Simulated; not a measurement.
**What other settings do to the phonons of KVSe3 (model cell, started as cubic perovskite with V in the octahedra)**

Which inputs matter for the phonons of KVSe3 (model cell, started as cubic perovskite with V in the octahedra), and which break the run?

Main program and level: unnamed code; DFT PBEsol, scalar-relativistic, plane waves, PAW; PAW set soft_1.

The structure was built from a prototype and need not be the compound's stable phase.

### Step 1. The structure

Symmetry: Pm-3m, No. 221, cubic system. Conventional cell: a = 4.859 Å, b = 4.859 Å, c = 4.859 Å, α = 90.00°, β = 90.00°, γ = 90.00°. K has 12 Se at 3.44 Å nearest. V has 6 Se at 2.43 Å nearest. Se has 2 V at 2.43 Å and 4 K at 3.44 Å nearest. Farther neighbours and most contacts between anions are not listed.

### Step 2. Zone-centre response

The cell comes from relaxations at this level that are not shown. The zone centre comes first: it holds the modes that light can see, as far as symmetry allows. No field response is asked, since the mesh shows no gap.

input.yaml reads:

```yaml
crystal:
  lattice:
    - [4.8592117424, 0.0, 0.0]
    - [0.0, 4.8592117424, 0.0]
    - [0.0, 0.0, 4.8592117424]
  atoms:
    - { symbol: K, position: [0.0, 0.0, 0.0] }
    - { symbol: V, position: [0.5, 0.5, 0.5] }
    - { symbol: Se, position: [0.5, 0.5, 0.0] }
    - { symbol: Se, position: [0.5, 0.0, 0.5] }
    - { symbol: Se, position: [0.0, 0.5, 0.5] }
kpoints:
  mp_grid: { grid: [8, 8, 8] }
hamiltonian:
  xc: pbesol
  pseudopotentials: { kind: paw, paw: { folder: soft_1 }, xc_functional: pbe }
scf:
  occupations: { method: methfessel_paxton, width: 0.2 }
output:
  eigenvalues: true
phonons:
  method: dfpt
```

Started as:

```sh
dft run input.yaml --threads 8 --pin off --max-ram 16384MiB --backend cpu --events-out ev --progress --plain --runs-dir out
```

Numbers of over 12 decimals in the logs are rounded to 6 here.

What it wrote:

```text
zone centre: on kpoints.mp_grid the ground state, and the responses unless they are solved on pairs of k-points, stand on 125 of the mesh's 512 k-points, reduced under 8 symmetry operations, with k and −k counted as one. Each operation leaves every solved displacement unchanged or reverses it
Engine: dft, aarch64-unknown-linux-gnu
Pseudopotentials: kind: paw
Pseudopotential: K, paw, valence charge 9, recommended cutoff 420 eV (normal), soft_1/K.paw
Pseudopotential: V, paw, valence charge 13, recommended cutoff 420 eV (normal), soft_1/V.paw
Pseudopotential: Se, paw, valence charge 16, recommended cutoff 420 eV (normal), soft_1/Se.paw
Functional definition: PBEsol
  exchange = pbesol_x
  correlation = pbesol_c
Crystal: 5 atoms, lattice volume = 114.735 Å³
Basis set: ecut = 420 eV, 2205 PW (Γ), exchange–correlation on 72×72×72 points (8 copies of the dense FFT grid, shifted against one another)
Bands: 42, of which v1, the nominal top of the filled ones, is band 35 counted from 1 (34 counted from 0)
Symmetry: 48 space group operations
k-points: 125 of 512 (irreducible under 8 space group operations)
Non-local potential: K, projectors of the file, l = 0: 3, l = 1: 2, l = 2: 2
Non-local potential: V, projectors of the file, l = 0: 3, l = 1: 2, l = 2: 3, l = 3: 1
Non-local potential: Se, projectors of the file, l = 0: 2, l = 1: 2, l = 2: 3, l = 3: 1
PAW form: soft (Blöchl's): semilocal exchange-correlation on the pseudo side does not see the compensation charge
PAW frozen core: K, regenerated for the run's functional, and the local potential with it (the file was generated under x = pbe(κ = 0.804, μ = 0.219515), c = pbe(β = 0.066725))
PAW frozen core: V, regenerated for the run's functional, and the local potential with it (the file was generated under x = pbe(κ = 0.804, μ = 0.219515), c = pbe(β = 0.066725))
PAW frozen core: Se, regenerated for the run's functional, and the local potential with it (the file was generated under x = pbe(κ = 0.804, μ = 0.219515), c = pbe(β = 0.066725))
PAW one-centre angular grid: K, 110 points (default); XC on 64 Gauss nodes
PAW one-centre angular grid: V, 590 points (default); XC on 64 Gauss nodes
PAW one-centre angular grid: Se, 590 points (default); XC on 64 Gauss nodes
Initial density: superposition of atomic densities (chi_scale 0.1, normalization cell, long waves kept (reshape's long-wave potential 0.00 eV rms))
Initial wavefunctions: pseudopotential atomic-orbital guess
Functional: x = pbesol(κ = 0.804, μ = 0.123457), c = pbesol(β = 0.046)
SCF iter   1: F=—  HF=-20681.448237 eV  |F-HF|=—  |Δ(HF+E_count)|=         —  Δρ=1.99e-1  dr2=7.56e1  ethr=3.10e-3  ⟨swp⟩=7.5  Hψ=19782  notcnv=0
preconditioner: auto → Kerker (q_TF=auto, 2.513 Å⁻¹)  [metal: Δε(μ)=0.037 eV  Ē_g=9.270 eV  σ=0.200 eV  W_gap=0.16  n_scr=26 (ndim 8)  ℏωp=19.0 eV  f_vac=0.002  D(μ)=9.28/eV (n_scr^D=92)]
SCF iter   2: F=—  HF=-20678.177328 eV  |F-HF|=—  |Δ(HF+E_count)|=    3.27e0  S|Δr|=    0.00e0  Δρ=7.91e-2  dr2=1.34e1  ethr=3.10e-3  ⟨swp⟩=2.5  Hψ=8822  notcnv=0  defer=28
SCF iter   3: F=—  HF=-20677.105978 eV  |F-HF|=—  |Δ(HF+E_count)|=    1.07e0  S|Δr|=    0.00e0  Δρ=2.23e-2  dr2=1.05e0  ethr=3.10e-3  ⟨swp⟩=2.8  Hψ=8015  notcnv=0  defer=28
SCF iter   4: F=—  HF=-20677.019063 eV  |F-HF|=—  |Δ(HF+E_count)|=   8.69e-2  S|Δr|=    0.00e0  Δρ=3.79e-3  dr2=2.64e-2  ethr=1.50e-3  ⟨swp⟩=2.3  Hψ=6664  notcnv=0
SCF iter   5: F=—  HF=-20677.014706 eV  |F-HF|=—  |Δ(HF+E_count)|=   4.36e-3  S|Δr|=    0.00e0  Δρ=1.40e-3  dr2=5.30e-3  ethr=3.78e-5  ⟨swp⟩=2.0  Hψ=6891  notcnv=0
SCF iter   6: F=—  HF=-20677.014188 eV  |F-HF|=—  |Δ(HF+E_count)|=   5.18e-4  S|Δr|=    0.00e0  Δρ=6.47e-4  dr2=1.03e-3  ethr=7.58e-6  ⟨swp⟩=2.0  Hψ=9354  notcnv=0
SCF iter   7: F=—  HF=-20677.013876 eV  |F-HF|=—  |Δ(HF+E_count)|=   3.12e-4  S|Δr|=    0.00e0  Δρ=4.21e-4  dr2=3.99e-4  ethr=1.47e-6  ⟨swp⟩=2.7  Hψ=8519  notcnv=0
SCF iter   8: F=—  HF=-20677.013864 eV  |F-HF|=—  |Δ(HF+E_count)|=   1.17e-5  S|Δr|=    0.00e0  Δρ=1.72e-4  dr2=6.83e-5  ethr=5.70e-7  ⟨swp⟩=1.0  Hψ=5250  notcnv=0
SCF iter   9: F=—  HF=-20677.013861 eV  |F-HF|=—  |Δ(HF+E_count)|=   3.21e-6  S|Δr|=    0.00e0  Δρ=2.27e-5  dr2=1.15e-6  ethr=9.76e-8  ⟨swp⟩=1.7  Hψ=5599  notcnv=0
SCF iter  10: F=—  HF=-20677.013862 eV  |F-HF|=—  |Δ(HF+E_count)|=   1.12e-6  S|Δr|=    0.00e0  Δρ=1.01e-5  dr2=1.91e-7  ethr=1.65e-9  ⟨swp⟩=2.0  Hψ=6867  notcnv=0
SCF iter  11: F=—  HF=-20677.013862 eV  |F-HF|=—  |Δ(HF+E_count)|=   6.47e-8  S|Δr|=    0.00e0  Δρ=3.41e-6  dr2=2.60e-8  ethr=2.73e-10  ⟨swp⟩=2.0  Hψ=6319  notcnv=0
SCF iter  12: F=—  HF=-20677.013862 eV  |F-HF|=—  |Δ(HF+E_count)|=   1.24e-9  S|Δr|=    0.00e0  Δρ=5.95e-7  dr2=4.36e-10  ethr=3.71e-11  ⟨swp⟩=2.0  Hψ=6527  notcnv=0
SCF iter  13: F=—  HF=-20677.013862 eV  |F-HF|=—  |Δ(HF+E_count)|=  2.47e-10  S|Δr|=    0.00e0  Δρ=1.54e-7  dr2=2.60e-11  ethr=1.00e-12  ⟨swp⟩=2.0  Hψ=9431  notcnv=0
SCF iter  14: F=-20677.013862 eV  HF=-20677.013862 eV  |F-HF|=1.09e-11  |Δ(HF+E_count)|=  1.09e-11  S|Δr|=    0.00e0  Δρ=2.99e-8  dr2=1.39e-12  ethr=1.00e-12  ⟨swp⟩=6.6  Hψ=24766  notcnv=0
SCF 1 converged in 14 iterations: F = -20677.013862 eV  dr2 = 1.39e-12
  greatest PAW one-centre occupation: 1.000 electrons in one spin orbital (limit 2), on the Se atom at site 2 (counted from 0), in its partial waves of l = 2
DFPT response loops at Γ: preconditioner auto → Kerker (q_TF=auto, 2.513 Å⁻¹) (partly filled bands, converged f_vac=0.028); β = 1.00, the filter's whole step (`scf.mixing.beta` (0.50) is not read by the response loops under this deck's `scf.mixing.preconditioner`; to damp them name `kerker` or `kerker_dos`, under which they read `scf.mixing.beta`, and type it under 1.00, their step now; both keys bind the ground state too); Broyden in place of MSR1
SCF converged after 14 iterations
Stability not checked: this state was not tested for a lower state beside it, because cold or Methfessel-Paxton smearing, or corrected tetrahedra, fill the levels in a way that the test cannot read (fill_not_monotonic; see scf.lower_state_search)
Free energy (F): -20677.013862 eV
Harris-Foulkes:  -20677.013862 eV  (|F-HF|=1.09e-11)
Internal energy: -20677.022411 eV  (E = F + TS)
E sigma→0 (E₀):  -20677.015999 eV
Entropy (-TS):   0.008548 eV (1.710 meV/atom)
Fermi energy:    8.381485 eV
Step filling:    the computed levels leave a gap of 0.0000 eV = 0.0 smearing widths at the electron count; against every level under it full and every level over it empty, smearing changes F+E_penalty+E_count by +4.941 meV and its σ→0 estimate by +2.804 meV
--- Per-component energies (eV) ---
  E_band       = -1468.836036
  E_kinetic    = 884.113795
  E_local      = -10347.039593  (includes V_loc(G=0)·N_el)
  E_nonlocal   = -962.272529
  E_hartree    = 5173.561296
  E_xc         = -502.038245
  E_vxc        = -580.779797  (∫ρ·V_xc dr)
  E_paw        = -8120.068427  (= ΣΔE_a)
  E_vpaw       = -809.980428  (= ΣTr[D̂ρ^β])
  E_aug_tail   = 0.000047  (compensation charges beyond the density's cutoff)
  E_ewald      = -6806.561674
  E_core_change = 3.282920  (= ΣΔE_core)
  E_smearing   = 0.008548  (= −TS)
  E_closure    = -0.000000  (closes the sum)
  Σ components = -20677.013862   (vs F -20677.013862, Δ=0.00e0)
--- Band table (eV; the first three rows and the last of 125) ---
  k-point 0: bands = [... 31 lower, 7.2256, 7.4402, 7.4402, 7.4402, 8.2429, 8.2429, 8.2429, 8.6186, ... 3 higher]
  k-point 1: bands = [... 31 lower, 7.0921, 7.4459, 7.5086, 7.7292, 7.7292, 8.4246, 8.4246, 8.6263, ... 3 higher]
  k-point 2: bands = [... 31 lower, 6.6228, 6.8090, 7.4595, 7.8063, 7.8063, 8.6389, 8.8347, 8.8347, ... 3 higher]
  k-point 124: bands = [... 31 lower, 4.5019, 8.8920, 8.8920, 8.8920, 9.1406, 9.1406, 9.1406, 12.0065, ... 3 higher]
--- Phonons (Γ-DFPT): 4 representative perturbations + reference, on 125 of 512 k-points (Σ response iterations 12) ---
  k mesh reduced under 8 symmetry operations, with k and −k counted as one. Each operation leaves every solved displacement unchanged or reverses it
  ASR residual: 4.502e-5 → 0.000e0 eV/Å²; symmetrization residual: 3.913e-6 eV/Å²
  ASR residual per site (eV/Å²): 2.34e-6 1.08e-5 4.50e-5 4.50e-5 4.50e-5
  Γ frequencies (cm⁻¹): -105.65 -105.65 -105.65 0.00 0.00 0.00 64.10 64.10 64.10 107.20 107.20 107.20 210.76 210.76 210.76
  non-analytic LO–TO correction: not included (Born effective charges unavailable; polar crystals: no LO–TO splitting at Γ)
```

Run time: 45 s. Hardware: 8 threads of Arm Neoverse V2, shared host; peak memory 2.3 GiB.

In the SCF lines HF is the Harris–Foulkes energy and dr2 the Hartree energy of the density residual, in eV; the loop may stop once dr2 is under the threshold and the program's other checks hold. Hψ counts applications of the Hamiltonian.

This step gave:

| Property | Result |
| --- | --- |
| volume per atom | 22.95 Å³ |
| gap on the k-mesh | 0 eV |
| sum-rule residual before enforcement | 4.50e-5 eV/Å² |
| point group | m-3m |
| highest optical mode at the zone centre (no LO-TO term) | 210.8 cm⁻¹ |
| lowest optical zone-centre mode | -105.7 cm⁻¹ |

Patterns of degenerate modes are one choice out of their space. The modes at Γ (shares of kinetic energy by element, %) (negative means imaginary):

| mode | frequency (cm⁻¹) | symmetry | K % | V % | Se % |
| --- | --- | --- | --- | --- | --- |
| 1 | -105.7 | T1u | 1 | 71 | 28 |
| 2 | -105.7 | T1u | 1 | 71 | 28 |
| 3 | -105.7 | T1u | 1 | 71 | 28 |
| 4 | 0.0 | acoustic | 12 | 16 | 72 |
| 5 | 0.0 | acoustic | 12 | 16 | 72 |
| 6 | 0.0 | acoustic | 12 | 16 | 72 |
| 7 | 64.1 | T2u | 0 | 0 | 100 |
| 8 | 64.1 | T2u | 0 | 0 | 100 |
| 9 | 64.1 | T2u | 0 | 0 | 100 |
| 10 | 107.2 | T1u | 86 | 0 | 14 |
| 11 | 107.2 | T1u | 86 | 0 | 14 |
| 12 | 107.2 | T1u | 86 | 0 | 14 |
| 13 | 210.8 | T1u | 1 | 13 | 86 |
| 14 | 210.8 | T1u | 1 | 13 | 86 |
| 15 | 210.8 | T1u | 1 | 13 | 86 |

Displacements in mode 3 (-105.7 cm⁻¹), the largest set to 1:
```
K1   0.01 -0.02 -0.14
V2  -0.06  0.12  1.00
Se3  0.02 -0.04  0.12
Se4  0.02  0.01 -0.35
Se5 -0.01 -0.04 -0.35
```

Displacements in mode 9 (64.1 cm⁻¹), the largest set to 1:
```
K1   0.00  0.00  0.00
V2   0.00  0.00  0.00
Se3  1.00 -0.17  0.00
Se4 -1.00  0.00 -0.24
Se5  0.00  0.17  0.24
```

Before it was imposed, the acoustic sum rule was missed by 4.5e-5 eV/Å². Small misses are needed for a sound result but don't prove that mesh and cutoff are converged. The lowest optical mode is imaginary, 105.7i cm⁻¹, so the energy falls along it.

### Step 3. The dispersion

Stability and thermal properties need the whole zone. Linear response on a 2×2×2 q mesh gives force constants as far as a supercell of that size would.

input.yaml, as its differences from that of step 2:

```diff
@@ -22 +22,8 @@
   method: dfpt
+  qmesh: [2, 2, 2]
+  temperatures: { t_max: 1000, t_step: 50 }
+  qpath:
+    path:
+      - [[0.0, 0.0, 0.0], [0.0, 0.5, 0.0], [0.5, 0.5, 0.0], [0.0, 0.0, 0.0], [0.5, 0.5, 0.5], [0.0, 0.5, 0.0]]
+      - [[0.5, 0.5, 0.5], [0.5, 0.5, 0.0]]
+    npoints: 10
```

What it wrote:

```text
[...]
Crystal: 5 atoms, lattice volume = 114.735 Å³
Basis set: ecut = 420 eV, 2205 PW (Γ), exchange–correlation on 72×72×72 points (8 copies of the dense FFT grid, shifted against one another)
Bands: 42, of which v1, the nominal top of the filled ones, is band 35 counted from 1 (34 counted from 0)
Symmetry: 48 space group operations
k-points: 35 of 512
[...]
SCF iter   1: F=—  HF=-20681.448303 eV  |F-HF|=—  |Δ(HF+E_count)|=         —  Δρ=1.99e-1  dr2=7.56e1  ethr=3.10e-3  ⟨swp⟩=7.3  Hψ=5475  notcnv=0
[...]
SCF iter  14: F=-20677.013862 eV  HF=-20677.013862 eV  |F-HF|=3.64e-12  |Δ(HF+E_count)|=  7.28e-12  S|Δr|=    0.00e0  Δρ=2.86e-8  dr2=1.27e-12  ethr=1.00e-12  ⟨swp⟩=6.2  Hψ=6769  notcnv=0
SCF 1 converged in 14 iterations: F = -20677.013862 eV  dr2 = 1.27e-12
[...]
iter 1 solved again at ethr=2.09e-7 eV; its pass at ethr=3.10e-3 eV (dr2=1.46e-4 eV) is discarded
SCF iter   1: F=—  HF=-20677.013860 eV  |F-HF|=—  |Δ(HF+E_count)|=         —  Δρ=7.36e-7  dr2=7.92e-10  ethr=2.09e-7  ⟨swp⟩=3.0  Hψ=8511  notcnv=0
eigensolver tolerance schedule: the retry pair's looser diagonalisation over-reported the residual by 184289.05 of it (diagonalisation noise at an unbounded share of the residual, at the tolerance the schedule requests for it); recorded, not acted on — ethr = c·dr2/N_el stays at c = 1.0e-1
[...]
SCF iter   2: F=—  HF=-20677.013862 eV  |F-HF|=—  |Δ(HF+E_count)|=   2.46e-6  S|Δr|=    0.00e0  Δρ=8.75e-7  dr2=1.00e-9  ethr=1.13e-12  ⟨swp⟩=3.2  Hψ=4016  notcnv=0
[...]
SCF iter   7: F=-20677.013862 eV  HF=-20677.013862 eV  |F-HF|=0.00e0  |Δ(HF+E_count)|=  3.64e-12  S|Δr|=    0.00e0  Δρ=5.08e-8  dr2=3.90e-12  ethr=1.00e-12  ⟨swp⟩=2.5  Hψ=3076  notcnv=0
SCF 2 converged in 7 iterations: F = -20677.013862 eV  dr2 = 3.90e-12
[...]
phonons: the bands overlap, so this run is a metal and interpolates without the dipole-dipole term. If the crystal is really an insulator or semiconductor, its LO-TO splitting is missing
NSCF: frozen V_eff on 35 k-points
WARN: eigensolver did not converge (k=9): 1 band(s) unlocked after 20 sweeps at ethr=1.05e-12 eV (storage-precision floor; scheduled 1.00e-12 eV) (lowest unlocked band 41, counted from 0; max residual 1.69e-4 eV among the unlocked bands, 1.69e-4 eV over every band; other slots of this pass that fall short are told together in one closing line; warning suppressed until the next SCF loop or pass starts)
WARN: eigensolver did not converge in 10 slots of this pass, the one above among them; of largest residual over every band (k=12): 1 band(s) unlocked (lowest unlocked band 41, counted from 0; max residual 6.52e-4 eV among the unlocked bands, 6.52e-4 eV over every band); of lowest unlocked band (k=9): band 41
[...]
DFPT response loops at q = (0, 0, 0) (fractional): preconditioner auto → Kerker (q_TF=auto, 2.513 Å⁻¹) (partly filled bands, converged f_vac=0.028); β = 1.00, the filter's whole step (`scf.mixing.beta` (0.50) is not read by the response loops under this deck's `scf.mixing.preconditioner`; to damp them name `kerker` or `kerker_dos`, under which they read `scf.mixing.beta`, and type it under 1.00, their step now; both keys bind the ground state too); Broyden in place of MSR1
[...]
SCF converged after 14 iterations
[...]
Free energy (F): -20677.013862 eV
[...]
Internal energy: -20677.022411 eV  (E = F + TS)
E sigma→0 (E₀):  -20677.015999 eV
Entropy (-TS):   0.008548 eV (1.710 meV/atom)
Fermi energy:    8.381485 eV
[...]
--- Band table (eV; the first three rows and the last of 35) ---
  k-point 0: bands = [... 31 lower, 7.2256, 7.4402, 7.4402, 7.4402, 8.2429, 8.2429, 8.2429, 8.6186, ... 3 higher]
  k-point 1: bands = [... 31 lower, 7.0921, 7.4459, 7.5086, 7.7292, 7.7292, 8.4246, 8.4246, 8.6263, ... 3 higher]
  k-point 2: bands = [... 31 lower, 6.6228, 6.8090, 7.4595, 7.8063, 7.8063, 8.6389, 8.8347, 8.8347, ... 3 higher]
  k-point 34: bands = [... 31 lower, 4.5019, 8.8920, 8.8920, 8.8920, 9.1406, 9.1406, 9.1406, 12.0065, ... 3 higher]
--- Phonons (Γ-DFPT): 4 representative perturbations + reference (Σ response iterations 12) ---
  ASR residual: 4.698e-5 → 0.000e0 eV/Å²; symmetrization residual: 3.863e-6 eV/Å²
  ASR residual per site (eV/Å²): 2.49e-6 9.00e-6 4.70e-5 4.70e-5 4.70e-5
[...]
--- Phonons (arbitrary-q DFPT): 4 irreducible q on the 2×2×2 mesh ---
  q = [0.0000, 0.0000, 0.0000] (star 1, of the zone-centre solve; hermiticity 8.57e-7, symmetrization 9.06e-12): -105.65 -105.65 -105.65 -0.00 -0.00 0.00 64.10 64.10 64.10 107.20 107.20 107.20 210.76 210.76 210.76
  q = [0.0000, 0.0000, -0.5000] (star 3, 9 solved perturbations in 975 linear systems a pass and spin channel, the states on 125 of 512 k-point pairs; hermiticity 3.15e-7, symmetrization 3.22e-12): -100.32 -100.32 47.80 47.80 75.42 75.47 79.16 79.16 102.11 117.34 117.34 147.21 201.72 201.72 211.51
[...]
sum rule: each row above includes the acoustic sum rule's correction from the zone centre's row sums; it moved no ω² by more than (0.40 cm⁻¹)²
  mesh force constants: q→R imaginary residual 2.79e-18; ASR residual 4.698e-5 → 0.000e0 eV/Å²; symmetrization residual 8.882e-15 eV/Å²
  interpolated dispersion: 62 rows × 15 modes
  density of states and harmonic sums: on the 14×14×14 q-mesh, interpolated from the force constants of a 2×2×2 supercell (no non-analytic term)
  largest difference from the sums on the solved wave vectors: F 1.67e-1 eV, S 2.07e-4 and C_V 5.36e-5 eV/K
  zero-point energy: 0.090890 eV/cell   skipped modes (ω ≤ 0): 211, of them read as no rigid motion or as one in doubt: 208 (1.657e0 modes/cell left out, lowest -105.65 cm⁻¹)   left out of the sums: 1.11e-1 of the cell's modes: C_V's classical limit lies that fraction below 3 k_B per atom; for a crystal, a wire or a layer, F and S can be off by more, and a phonons.interpolated_qmesh denser along its periods is the remedy for the sampling
```

Wall time 3.4 min (8 threads); peak memory 1.9 GiB; 26 min of CPU time.

This step gave:

| Property | Result |
| --- | --- |
| sum-rule residual before enforcement | 4.70e-5 eV/Å² |
| lowest frequency on the path | -105.6 cm⁻¹ |
| highest frequency on the path or at a solved wavevector | 256.4 cm⁻¹ |
| lowest mode on the q mesh (acoustic modes at Γ apart) | -105.7 cm⁻¹ |

Frequencies (cm⁻¹) solved at each irreducible wavevector; negative means imaginary. Frequencies by wavevector, by row:

| q in reciprocal lattice units | star | mode 1 | mode 2 | mode 3 | mode 4 | mode 13 | mode 14 | mode 15 |
| --- | --- | --- | --- | --- | --- | --- | --- | --- |
| 0 0 0 | 1 | -105.7 | -105.7 | -105.7 | 0 | 210.8 | 210.8 | 210.8 |
| 0 0 -0.5 | 3 | -100.3 | -100.3 | 47.8 | 47.8 | 201.7 | 201.7 | 211.5 |
| 0 -0.5 -0.5 | 3 | -99.2 | 40.3 | 62 | 62 | 148.1 | 190.8 | 234.7 |
| -0.5 -0.5 -0.5 | 1 | -80.5 | -80.5 | 40.4 | 40.4 | 146.7 | 146.7 | 256.4 |

Symmetry leaves 4 wavevectors to solve. The lowest mode among them, the acoustic zeros apart, lies at Γ and is imaginary, 105.7i cm⁻¹, so the energy falls along it.

(Part 1 of 2 ends here.)

[Logs are printed without paths, hosts, clocks, repeated set-up lines and the standing remarks that a program may print on its own settings, such as how far it seeks lower states.]

[Hosts, paths, dates, database ids (printed as entryN), source tags and the programs' standing remarks are cut or masked in the printed files.]
